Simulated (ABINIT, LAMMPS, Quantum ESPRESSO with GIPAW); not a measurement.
# Separating shift and quadrupolar coupling in 17O MQMAS of a model amorphous boron-doped silica

The model is an amorphous boron-doped silica of 38 atoms, Si11B2O25, relaxed by DFT; shifts by GIPAW (PBE, against liquid water), field gradients by PAW. The triple-quantum MAS spectrum is simulated at 14.1 T (81.4 MHz, spin 5/2), sheared, with both axes in ppm so that δ_F1 = δ_iso − (10/17) δ_QIS and the centre of gravity δ_F2 = δ_iso + δ_QIS.

```csv
ridge,atoms,δ_F1 (ppm),δ_F2 (ppm)
1,1,93.24,51.40
2,1,92.16,45.76
3,1,88.09,45.79
4,1,85.03,42.22
5,1,79.89,23.50
6,1,79.27,19.37
7,1,70.21,32.22
8,1,67.77,34.82
9,1,66.16,17.35
10,1,66.10,31.96
11,1,65.72,24.08
12,1,65.62,32.01
13,1,63.26,4.93
14,1,63.15,19.44
15,1,60.84,17.46
16,1,60.37,16.83
17,1,59.03,20.33
18,1,58.46,19.05
19,1,58.21,16.73
20,1,57.08,21.81
21,1,56.51,20.67
22,1,54.50,7.19
23,1,53.42,12.84
24,1,52.37,9.93
25,1,51.34,9.78
```

**Question.** Find δ_iso and P_Q for each ridge.

δ_iso = (17 δ_F1 + 10 δ_F2) / 27 and δ_QIS = (17/27)(δ_F2 − δ_F1) = −6000 (P_Q/ν0)² ppm, with P_Q = |C_Q| (1 + η²/3)^½.

```csv
ridge,δ_iso (ppm),P_Q (MHz),surroundings in the model,mean bond (Å),bridge angle (°)
1,77.7,5.39,bridging B-O-Si,1.513,128
2,75.0,5.68,bridging B-O-Si,1.506,126
3,72.4,5.42,bridging B-O-Si,1.512,131
4,69.2,5.46,bridging B-O-Si,1.509,135
5,59.0,6.26,bridging B-O-Si,1.498,153
6,57.1,6.46,bridging B-O-Si,1.501,147
7,56.1,5.14,bridging Si-O-Si,1.641,135
8,55.6,4.79,bridging Si-O-Si,1.638,125
9,48.1,5.83,bridging Si-O-Si,1.650,143
10,53.5,4.87,bridging Si-O-Si,1.634,131
11,50.3,5.38,bridging Si-O-Si,1.644,124
12,53.2,4.84,bridging Si-O-Si,1.644,128
13,41.7,6.37,bridging Si-O-Si,1.645,164
14,47.0,5.51,bridging Si-O-Si,1.630,143
15,44.8,5.49,bridging Si-O-Si,1.613,154
16,44.2,5.50,bridging Si-O-Si,1.640,135
17,44.7,5.19,bridging Si-O-Si,1.637,126
18,43.9,5.24,bridging Si-O-Si,1.630,135
19,42.8,5.37,bridging Si-O-Si,1.631,144
20,44.0,4.95,bridging Si-O-Si,1.625,135
21,43.2,4.99,bridging Si-O-Si,1.638,128
22,37.0,5.74,bridging Si-O-Si,1.642,141
23,38.4,5.31,bridging Si-O-Si,1.635,132
24,36.7,5.43,bridging Si-O-Si,1.630,139
25,35.9,5.38,bridging Si-O-Si,1.634,136
```

The last columns come from the model and can't be read from the spectrum alone. By surroundings the 17O shifts are bridging B-O-Si: 57.1 to 77.7; bridging Si-O-Si: 35.9 to 56.1 ppm. A cell this small, quenched at 50 K/ps, samples local units but gives no reliable shares of them. In tests on quartz and corundum these datasets gave field gradients at O and Al 7 to 9 % below those of a second PAW code. The response used a single k-point, (¼, ¼, ¼). In tests on three oxide cells of about 25 atoms that left errors of 1 to 3.5 ppm on Si and Al, under 1 ppm on B, Li and H and 5 to 12 ppm on O (r.m.s., against a shifted 2×2×2 mesh); other nuclei were not tested. Spans missed by up to 10 ppm on Si and Al and by tens of ppm on O, so none are given for anions. The reference line of 17O has a scatter of 5.2 ppm.

Measured cost of this study's runs, whether or not they are used above (PBE, Si11B2O25, 38 atoms), all on 4 MPI ranks of Arm Neoverse V2, shared host:

| program | run | k-mesh | cutoff | wall time |
| --- | --- | --- | --- | --- |
| Quantum ESPRESSO's pw.x | SCF | 1×1×1 | 50 Ry | 2.6 min |
| Quantum ESPRESSO's gipaw.x | NMR shieldings | 1×1×1 | 50 Ry | 15 min |

Each time is that of one step. Some steps read the files of earlier runs, which need not all be listed here.

[Logs are printed without paths, hosts, clocks, repeated set-up lines and the standing remarks that a program may print on its own settings, such as how far it seeks lower states.]

[Hosts, paths, dates, database ids (printed as entryN), source tags and the programs' standing remarks are cut or masked in the printed files.]

[Where a shifted k mesh is named, it is that of the shielding runs; field gradients and relaxations by the unnamed code can have run on the unshifted mesh.]

[This study's Quantum ESPRESSO runs used a patched development version (8.0dev).]
